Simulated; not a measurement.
# A GaN sheet with a OHOH pair in every 14 sites: bands and core levels, part 4 of 5

Wanted: the XPS lines and the band structure of a GaN sheet with a OHOH pair in every 14 sites.

DFT, PBE, plane-wave PAW, default files, scalar-relativistic.

So far, gap on the k-mesh (eV): step 2 (the plain sheet) 2.17.

In doubt: the core-hole state may not be the lowest (step 5), which bears on core levels.

## Step 4: Bands, DOS and potential (continued)

From the valence-band maximum. The planar mean, electrostatic potential by z:

z (Å), planar mean, electrostatic potential (eV) and a bar from the least value:
```
        0        5.3 ##############################
        1        5.4 ##############################
        2        5.4 ##############################
        3        5.4 ##############################
        4        5.4 ##############################
        5        5.4 ##############################
        6        5.4 ##############################
        7        4.2 ###########################
        8        4.4 ############################
        9       -3.4 ###########
       10       -8.4 
       11        3.4 ##########################
       12        4.8 #############################
       13        5.1 #############################
       14        5.1 #############################
       15        5.1 #############################
       16        5.1 #############################
       17        5.1 #############################
       18        5.1 #############################
```

The intensity has structure finer than the step of the table below, so its rows give means over 1 eV, whole bins alone (the curve runs from -22.9 to 1.39 eV). Peaks (eV: height): O K -7.9: 93.3, -6.4: 78.4, -4.5: 78.8, -2.8: 99.9; O K, E along x -7.9: 31.0, -5.8: 50.0, -2.8: 139, -0.4: 122; O K, E along y -7.9: 59.3, -6.4: 105, -5.5: 61.0, -2.8: 133; O K, E along z -12.5: 33.0, -7.9: 189, -6.4: 101, -4.5: 106; N K -13.3: 12.8, -5.5: 38.6, -1.9: 77.3, -0.2: 99.3.

Shapes are the site's partial DOS without matrix elements, which overweights lines from ligand s bands. Intensity against emission energy less the core level's binding energy, zero at the valence-band maximum; means over each step; 7 of 13 lines; values in % of the unpolarised maximum:

| emission energy less the core level's binding energy (eV) | O K | O K, E along x | O K, E along y | O K, E along z | N K | N K, E along x | N K, E along y |
| --- | --- | --- | --- | --- | --- | --- | --- |
| -22 | 0.181 | 0.0881 | 0.205 | 0.249 | 0.0566 | 0.0198 | 0.0198 |
| -21 | 3.35 | 1.12 | 4.06 | 4.86 | 1.29 | 0.0262 | 0.0268 |
| -20 | 0.293 | 0.212 | 0.273 | 0.394 | 0.0716 | 0.0269 | 0.0267 |
| -19 | 1.56 | 2.06 | 0.697 | 1.92 | 0.128 | 0.0482 | 0.0407 |
| -18 | 0.147 | 0.139 | 0.107 | 0.195 | 0.0400 | 0.0382 | 0.0381 |
| -17 | 0.130 | 0.0947 | 0.103 | 0.193 | 0.0467 | 0.0490 | 0.0492 |
| -16 | 0.201 | 0.111 | 0.137 | 0.354 | 0.0689 | 0.0742 | 0.0743 |
| -15 | 2.36 | 0.525 | 0.943 | 5.60 | 0.531 | 0.492 | 0.476 |
| -14 | 4.24 | 1.05 | 1.86 | 9.81 | 2.19 | 2.49 | 2.60 |
| -13 | 5.76 | 1.49 | 2.79 | 13.0 | 5.92 | 7.51 | 7.48 |
| -12 | 7.06 | 1.30 | 2.78 | 17.1 | 1.20 | 1.72 | 1.70 |
| -11 | 1.42 | 0.509 | 0.852 | 2.90 | 0.539 | 0.749 | 0.741 |
| -10 | 0.704 | 0.423 | 0.587 | 1.10 | 0.177 | 0.192 | 0.195 |
| -9 | 2.11 | 0.981 | 1.59 | 3.77 | 0.320 | 0.281 | 0.289 |
| -8 | 44.3 | 15.0 | 28.5 | 89.5 | 4.81 | 1.81 | 1.83 |
| -7 | 20.5 | 7.86 | 25.9 | 27.9 | 3.24 | 2.28 | 6.69 |
| -6 | 49.1 | 40.3 | 54.5 | 52.7 | 23.8 | 36.8 | 32.6 |
| -5 | 52.4 | 43.6 | 53.8 | 59.7 | 26.4 | 37.6 | 36.1 |
| -4 | 61.6 | 70.5 | 69.2 | 45.0 | 28.1 | 39.4 | 38.1 |
| -3 | 81.9 | 114 | 110 | 21.1 | 34.6 | 47.6 | 48.6 |
| -2 | 57.1 | 87.1 | 63.0 | 21.2 | 67.6 | 72.2 | 76.6 |
| -1 | 41.7 | 73.7 | 41.1 | 10.1 | 71.6 | 51.1 | 54.1 |
| 0 | 29.9 | 58.4 | 26.7 | 4.51 | 58.2 | 22.7 | 16.8 |

Sums over each group's atoms; left-over states aren't shared out by site. Site centres, by row:

| group | element | shell | occupied states | centre of occupied part (eV) | centre up to the window's top (eV) |
| --- | --- | --- | --- | --- | --- |
| centre | Ga | 4s | 0.8535 | -7.421 | -1.168 |
| centre | Ga | 4p | 1.307 | -6.714 | 0.2927 |
| centre | Ga | 3d | 9.979 | -13.15 | -13.14 |
| centre | O | 2s | 3.351 | -17.51 | -14.99 |
| centre | O | 2p | 9.762 | -4.471 | -3.361 |
| centre | H | 1s | 1.179 | -12.68 | -3.176 |
| centre | N | 2s | 4.267 | -12.83 | -9.031 |
| centre | N | 2p | 12.7 | -3.097 | -1.618 |
| next shell | Ga | 4s | 5.243 | -7.2 | -1.537 |
| next shell | Ga | 4p | 7.791 | -5.974 | 0.8341 |
| next shell | Ga | 3d | 59.84 | -13.14 | -13.12 |
| far | N | 2s | 5.66 | -12.55 | -9.034 |
| far | N | 2p | 17.49 | -2.538 | -1.418 |

The spectra weight each projected shell by its atomic cross section (Dirac–Hartree–Slater) and angular factor, for unpolarised light with the analyser at 90° from the beam. Broadening, on top of any smearing of the DOS itself: a Gaussian of 0.1 eV and a Lorentzian of 0.2 eV plus 0 times the binding energy (full widths), Fermi edge at 77 K. Each atom is damped by exp[−depth/(λ cos θ)], θ = 45° from the normal, λ from the universal curve. Curves are cut 10 eV under the photon energy, above any shell that the free atom's threshold puts out of reach, or at the lower edge of the window: 10.6 eV at 21.2 eV, 22.9 eV at 60 eV, 22.9 eV at 150 eV, 22.9 eV at 1486.7 eV and 22.9 eV at 5950 eV. Dipole terms alone, which is rough above 3 keV; no background, satellites or final-state effects.

How the area divides among the shells (%):

```
shell  21.2 eV  60 eV  150 eV  1486.7 eV  5950 eV
Ga 4s      0.0    0.5     0.4        3.5     24.8
Ga 4p      2.1    0.1     0.2        1.8      4.7
Ga 3d      0.0   52.6    88.2       85.0     49.7
 O 2s      0.0    2.1     1.4        3.1      7.6
 O 2p     20.2   12.4     2.5        0.5      0.3
 N 2s      0.0    6.3     3.3        5.6     12.6
 N 2p     76.6   25.7     4.1        0.6      0.3
```

Cross sections used, in Mb an electron:

```csv
shell,21.2 eV,60 eV,150 eV,1486.7 eV,5950 eV
Ga 4s,0.0091,0.060,0.022,5.8e-4,3.3e-5
Ga 4p,0.35,0.013,0.0076,2.1e-4,5.0e-6
Ga 3d,-,0.76,0.57,0.0015,7.6e-6
O 2s,-,0.41,0.15,9.4e-4,1.8e-5
O 2p,2.7,0.89,0.098,6.3e-5,3.1e-7
N 2s,-,0.42,0.12,5.8e-4,1.0e-5
N 2p,3.1,0.61,0.053,2.8e-5,1.2e-7
```

The largest force component on a free atom is 0.023 eV/Å, so the atoms are at rest for these settings too. The starting moments died away, so the state found is non-magnetic.

## Step 5: Core levels by total-energy differences

XPS shifts tell sites apart. Each chosen atom gets a core hole in a self-consistent pass of its own.

File input.yaml:

```yaml
crystal:
  lattice:
    - [8.025, 2.7799415461, 0.0]
    - [-6.42, 5.5598830923, 0.0]
    - [0.0, 0.0, 19.1016288408]
  atoms:
    - { symbol: H, position: [0.2867258324, -0.0490642613, 0.62608992], spin: 0.3 }
    - { symbol: O_h, position: [0.2750512097, 0.0021319027, 0.582350993], spin: 0.3 }
    - { symbol: "N", position: [0.4088703331, 0.4845981303, 0.4978505623] }
    - { symbol: "N", position: [0.1176110538, 0.6250045892, 0.5053061261] }
    - { symbol: Ga, position: [0.3558280425, 0.6723089758, 0.5030238983] }
    - { symbol: "N", position: [0.6831280665, 0.3353697051, 0.5137395014], spin: 0.3 }
    - { symbol: Ga, position: [0.0838724991, 0.8270334082, 0.5097706528] }
    - { symbol: Ga_h, position: [0.7847014692, 0.9587394979, 0.5048849458] }
    - { symbol: "N", position: [0.262214457, 0.0584972559, 0.4596850671], spin: 0.3 }
    - { symbol: N_h, position: [0.8403218815, 0.7737162211, 0.5127143496] }
    - { symbol: Ga_h, position: [0.4865182781, 0.0947382488, 0.5124570589], spin: 0.3 }
    - { symbol: Ga_h, position: [0.6485470168, 0.5346227104, 0.5085368149] }
    - { symbol: Ga, position: [0.2127744952, 0.2521925687, 0.4889654064] }
    - { symbol: Ga, position: [0.9236870184, 0.3877476479, 0.506718689] }
    - { symbol: "N", position: [0.9751168556, 0.1985466698, 0.4993827683] }
    - { symbol: N_h, position: [0.5462304004, 0.910470431, 0.5058681863], spin: 0.3 }
    - { symbol: O_h, position: [0.252322544, 0.0490758284, 0.3829683613], spin: 0.3 }
    - { symbol: H, position: [0.3764170787, 0.131564667, 0.3675449574], spin: 0.3 }
magnetization:
  spin_polarized: true
kpoints:
  mp_grid: { grid: [6, 6, 1] }
scf:
  occupations: { method: fermi_dirac, width: 0.03 }
  n_extra_bands: 14
hamiltonian:
  xc: pbe
  pseudopotentials: { kind: paw }
output:
  forces: true
  write_potential: true
  volumetric_format: []
  core_levels:
    shells: { Ga_h: "2p", N_h: "1s", O_h: "1s" }
    counted_from: conduction_bottom
efield:
  axis: 3
  dipole_correction: true
```

The run is started by

```
dft run input.yaml --threads 4 --pin off --max-ram 14336MiB --backend cpu --events-out ev --progress --plain --runs-dir out
```

Numbers of over 12 decimals in the logs are rounded to 6 here.

Output:

```text
[...]
Crystal: 18 atoms, lattice volume = 1193.189 Å³
Basis set: ecut = 420 eV, 23373 PW (Γ), exchange–correlation on 120×120×256 points (8 copies of the dense FFT grid, shifted against one another)
Bands: 84, of which v1, the nominal top of the filled ones, is band 70 counted from 1 (69 counted from 0)
Symmetry: 1 space group operations
k-points: 20 of 36 (time reversal used)
[...]
Starting moments: Σ|m| = 2.4 μB on 8 of 18 sites
[...]
SCF iter   1: F=—  HF=-30355.304791 eV  |F-HF|=—  |Δ(HF+E_count)|=         —  Δρ=3.86e-2 (↑3.31e-2 ↓3.86e-2)  dr2=7.28e1  dr2_m=5.99e-1  M=0.000 μB ∫|m|=0.302 μB  β_m=0.30  ethr=3.10e-3  p=0.000 e·Å  D=2.20e-6 V/Å  ΔV_dip=-0.00 eV  dr2_dipole=5.97e-4  V_vac-E_F(+/−)=7.80/7.80 eV  ⟨swp⟩=7.1  Hψ=14142  notcnv=0  defer=3
[...]
SCF iter  16: F=-30335.211738 eV  HF=-30335.211738 eV  |F-HF|=4.00e-11  |Δ(HF+E_count)|=  4.95e-10  Δρ=1.28e-7 (↑9.63e-8 ↓1.28e-7)  dr2=1.04e-10  dr2_m=1.06e-10  M=0.000 μB ∫|m|=0.000 μB  ethr=1.00e-12  p=0.088 e·Å  D=1.33e-2 V/Å  ΔV_dip=-0.25 eV  dr2_dipole=5.15e-13  V_vac-E_F(+/−)=4.02/4.27 eV  ⟨swp⟩=6.7  Hψ=19329  notcnv=0
SCF 1 converged in 16 iterations: F = -30335.211738 eV  dr2 = 1.04e-10
[...]
── core hole 1/7: 1s of O_h 1 ──
── 1s of O_h 1: 531.379 eV over the cell without the hole, in 16 iterations ──
── core hole 2/7: 2p of Ga_h 7 ──
── 2p of Ga_h 7: 1122.283 eV over the cell without the hole, in 10 iterations ──
── core hole 3/7: 1s of N_h 9 ──
── 1s of N_h 9: 396.654 eV over the cell without the hole, in 13 iterations ──
── core hole 4/7: 2p of Ga_h 10 ──
── 2p of Ga_h 10: 1122.440 eV over the cell without the hole, in 10 iterations ──
── core hole 5/7: 2p of Ga_h 11 ──
── 2p of Ga_h 11: 1122.300 eV over the cell without the hole, in 10 iterations ──
── core hole 6/7: 1s of N_h 15 ──
── 1s of N_h 15: 396.595 eV over the cell without the hole, in 13 iterations ──
── core hole 7/7: 1s of O_h 16 ──
── 1s of O_h 16: 532.280 eV over the cell without the hole, in 15 iterations ──
SCF converged after 16 iterations
Magnetization: 0.0000 μB (70.0000 up, 70.0000 down)
Absolute magnetization: 0.0000 μB (∫|ρ↑−ρ↓|, with the PAW one-centre terms)
[...]
Per-site moments (μB) at R_I (Å): [(-9.473060736674305e-8, 0.399940), (-6.090933624523295e-7, 0.399940), (-4.200056887324391e-7, 0.761850), (-2.866615052223936e-7, 0.765476), (-5.723185420082682e-9, 0.764880), (8.924640415856148e-7, 0.766935), (3.926266869655995e-8, 0.774468), (-3.6219130733245785e-9, 0.765073), (5.322161652032837e-7, 0.605431), (-2.9333995083831913e-7, 0.766963), (-6.575894741274141e-10, 0.773452), (-8.53869224429549e-9, 0.766935), (2.260525666224398e-8, 0.760779), (-1.2435814776498287e-8, 0.766717), (-2.426180991514091e-7, 0.760779), (5.295769391433437e-7, 0.764880), (-6.25684973704407e-7, 0.402054), (-6.397045074457778e-8, 0.402054)]
Free energy (F): -30335.211738 eV
[...]
Internal energy: -30335.211738 eV  (E = F + TS)
E sigma→0 (E₀):  -30335.211738 eV
Fermi energy:    -2.019734 eV
Dipole field:    D = 0.013311 V/Å  (p = 0.087771 e·Å, saw-weighted, corrected)
Work function:   Φ+ = 4.0158 eV   Φ− = 4.2700 eV
[...]
--- Forces (eV/Å), atoms counted from 1 ---
  atom   1  H       -0.00703106     0.00461996    -0.01413582
  atom   2  O_h      0.00795339    -0.00266001     0.02262402
  atom   3  N        0.00041396     0.00097741    -0.00119178
  atom   4  N       -0.00120729    -0.00022154     0.00094361
  atom   5  Ga       0.00129410    -0.00115804     0.00141489
  atom   6  N       -0.00157173    -0.00123036     0.00023290
  atom   7  Ga      -0.00053561     0.00445328    -0.00441752
  atom   8  Ga_h     0.00010039     0.00086219     0.00056859
  atom   9  N        0.00648593    -0.00481301    -0.00484807
  atom  10  N_h      0.00037263    -0.00065114     0.00085247
  atom  11  Ga_h    -0.00339407    -0.00043948     0.00018646
  atom  12  Ga_h     0.00140061    -0.00028496    -0.00333886
  atom  13  Ga      -0.00197820     0.00157042     0.00175639
  atom  14  Ga       0.00142559     0.00123981    -0.00039281
  atom  15  N       -0.00006903    -0.00246724     0.00074382
  atom  16  N_h     -0.00129015    -0.00020532     0.00196101
  atom  17  O_h      0.00945873     0.01858860    -0.00986356
  atom  18  H       -0.01183030    -0.01818158     0.00690079
  max |Σ_I F_I| component: 3.46e-6 eV/Å
--- Band table (eV; the first three rows and the last of 40) ---
  k-point 0 ↑: bands = [... 66 lower, -3.6241, -3.5972, -3.2168, -3.1628, -0.9850, 0.6396, 1.5460, 1.6277, ... 10 higher]
  k-point 1 ↑: bands = [... 66 lower, -3.6425, -3.5088, -3.3077, -3.2110, -0.7133, 0.6609, 1.5715, 1.6424, ... 10 higher]
  k-point 2 ↑: bands = [... 66 lower, -3.6896, -3.4645, -3.3185, -3.1770, -0.1517, 0.6875, 1.1508, 1.5670, ... 10 higher]
  k-point 19 ↓: bands = [... 66 lower, -3.6814, -3.5858, -3.2418, -3.1508, 0.4451, 0.4525, 0.7983, 1.6757, ... 10 higher]
--- Core levels from the conduction bottom, as differences alone (as output.core_levels.counted_from types it; a hole's nearest image at 8.5 Å) ---
  atom         alike  shell      binding/eV   shift/eV difference/eV images/eV   SCF
  O_h 1            1     1s               –     +0.000       531.379         –    16
  Ga_h 7           1     2p               –     +0.000      1122.283         –    10
  N_h 9            1     1s               –     +0.000       396.654         –    13
  Ga_h 10          1     2p               –     +0.157      1122.440         –    10
  Ga_h 11          1     2p               –     +0.017      1122.300         –    10
  N_h 15           1     1s               –     -0.059       396.595         –    13
  O_h 16           1     1s               –     +0.900       532.280         –    15
  the dataset of O_h with a 1s hole: scattering error 0.001 eV (0.001 eV in the local channel); free atom: scalar-relativistic, large and small components
  the dataset of Ga_h with a 2p hole: scattering error 0.006 eV; free atom: scalar-relativistic, large and small components
  the two lines of Ga_h's 2p: 2p1/2 +18.051 eV and 2p3/2 -9.026 eV off its levels, 1 : 2 in strength
  the dataset of N_h with a 1s hole: scattering error 0.002 eV (0.002 eV in the local channel); free atom: scalar-relativistic, large and small components
  O_h 1 1s: stability_check_not_made
  Ga_h 7 2p: seeded_moment_not_kept, stability_check_not_made
  N_h 9 1s: seeded_moment_not_kept, stability_check_not_made
  Ga_h 10 2p: seeded_moment_not_kept, stability_check_not_made
  Ga_h 11 2p: seeded_moment_not_kept, stability_check_not_made
  N_h 15 1s: seeded_moment_not_kept, stability_check_not_made
  O_h 16 1s: stability_check_not_made
```

It took 33 min on 4 threads of Arm Neoverse V1, shared host; peak memory 4.4 GiB; 2.2 h of CPU time.

Each level is the free energy with the hole less that without it. The electron stays in the lowest empty state, so these are excitation energies, not binding energies. The hole's nearest image is 8.5 Å away.

| atom | region | shell | level (eV) | shift (eV) | j lines (eV) | doubts |
| --- | --- | --- | --- | --- | --- | --- |
| O2 | centre | 1s | 531.38 | -0.90 | - | stability check not made |
| Ga8 | next shell | 2p | 1122.28 | -0.02 | 1140.33 / 1113.26 | seeded moment not kept, stability check not made |
| N10 | far | 1s | 396.65 | +0.06 | - | seeded moment not kept, stability check not made |
| Ga11 | centre | 2p | 1122.44 | +0.14 | 1140.49 / 1113.41 | seeded moment not kept, stability check not made |
| Ga12 | next shell | 2p | 1122.30 | +0.00 | 1140.35 / 1113.27 | seeded moment not kept, stability check not made |
| N16 | centre | 1s | 396.59 | +0.00 | - | seeded moment not kept, stability check not made |
| O17 | centre | 1s | 532.28 | +0.00 | - | stability check not made |

Levels of p, d and f shells are means over their two j lines, weighted by degeneracy; the splitting comes from the atom's own solve. Shifts count from the last listed atom of each element. With the electron kept in the cell, its attraction to the hole differs by site and enters these shifts.

The O 1s lines of the listed atoms alone (other atoms of the cell aren't counted), as Gaussians 0.3 eV wide, no depth weighting. Table of intensity by O 1s level; read off at these points:

| O 1s level (eV) | intensity (%) |
| --- | --- |
| 530.80 | 0.00338 |
| 530.90 | 0.0868 |
| 531.00 | 1.21 |
| 531.10 | 9.10 |
| 531.20 | 37.2 |
| 531.30 | 82.4 |
| 531.38 | 100.0 |
| 531.40 | 98.6 |
| 531.50 | 63.8 |
| 531.60 | 22.4 |
| 531.70 | 4.25 |
| 531.80 | 0.521 |
| 531.90 | 1.21 |
| 532.00 | 9.01 |
| 532.10 | 37.0 |
| 532.20 | 82.2 |
| 532.28 | 99.9 |
| 532.30 | 98.6 |
| 532.40 | 64.0 |
| 532.50 | 22.5 |
| 532.60 | 4.27 |
| 532.70 | 0.437 |
| 532.80 | 0.0239 |
| 532.90 | 7.2e-4 |

The Ga 2p3/2 lines of the listed atoms alone (other atoms of the cell aren't counted), as Gaussians 0.3 eV wide, no depth weighting. Intensity against Ga 2p3/2 level; read off at these points:

Ga 2p3/2 level (eV), intensity (%) and a bar:
```
   1112.7          0 
   1112.8          0 
   1112.9          1 
   1113.0          9 ###
   1113.1         35 ##########
   1113.2         77 #######################
   1113.3        100 ##############################
   1113.4         83 #########################
   1113.5         45 ##############
   1113.6         16 #####
   1113.7          3 #
   1113.8          0 
   1113.9          0 
   1114.0          0
```

The N 1s lines of the listed atoms alone (other atoms of the cell aren't counted), as Gaussians 0.5 eV wide, no depth weighting. Table of intensity by N 1s level; read off at these points:

N 1s level (eV), intensity (%) and a bar:
```
   395.70          0 
   395.80          0 
   395.90          0 
   396.00          1 
   396.10          5 ##
   396.20         14 ####
   396.30         32 ##########
   396.40         58 #################
   396.50         85 #########################
   396.60         99 ##############################
   396.63        100 ##############################
   396.70         94 ############################
   396.80         72 #####################
   396.90         44 #############
   397.00         22 ######
   397.10          9 ###
   397.20          3 #
   397.30          1 
   397.40          0 
   397.50          0 
   397.60          0
```

No moment survives the cycle: this start ends non-magnetic.

(Continued in part 5 of 5.)

[Logs are printed without paths, hosts, clocks, repeated set-up lines and the standing remarks that a program may print on its own settings, such as how far it seeks lower states.]

[Hosts, paths, dates, database ids (printed as entryN), source tags and the programs' standing remarks are cut or masked in the printed files.]

[Maps of the electrostatic potential energy from the program leave out the sawtooth potential of an applied field or a dipole correction, so their vacuum need not be flat; work functions include it.]
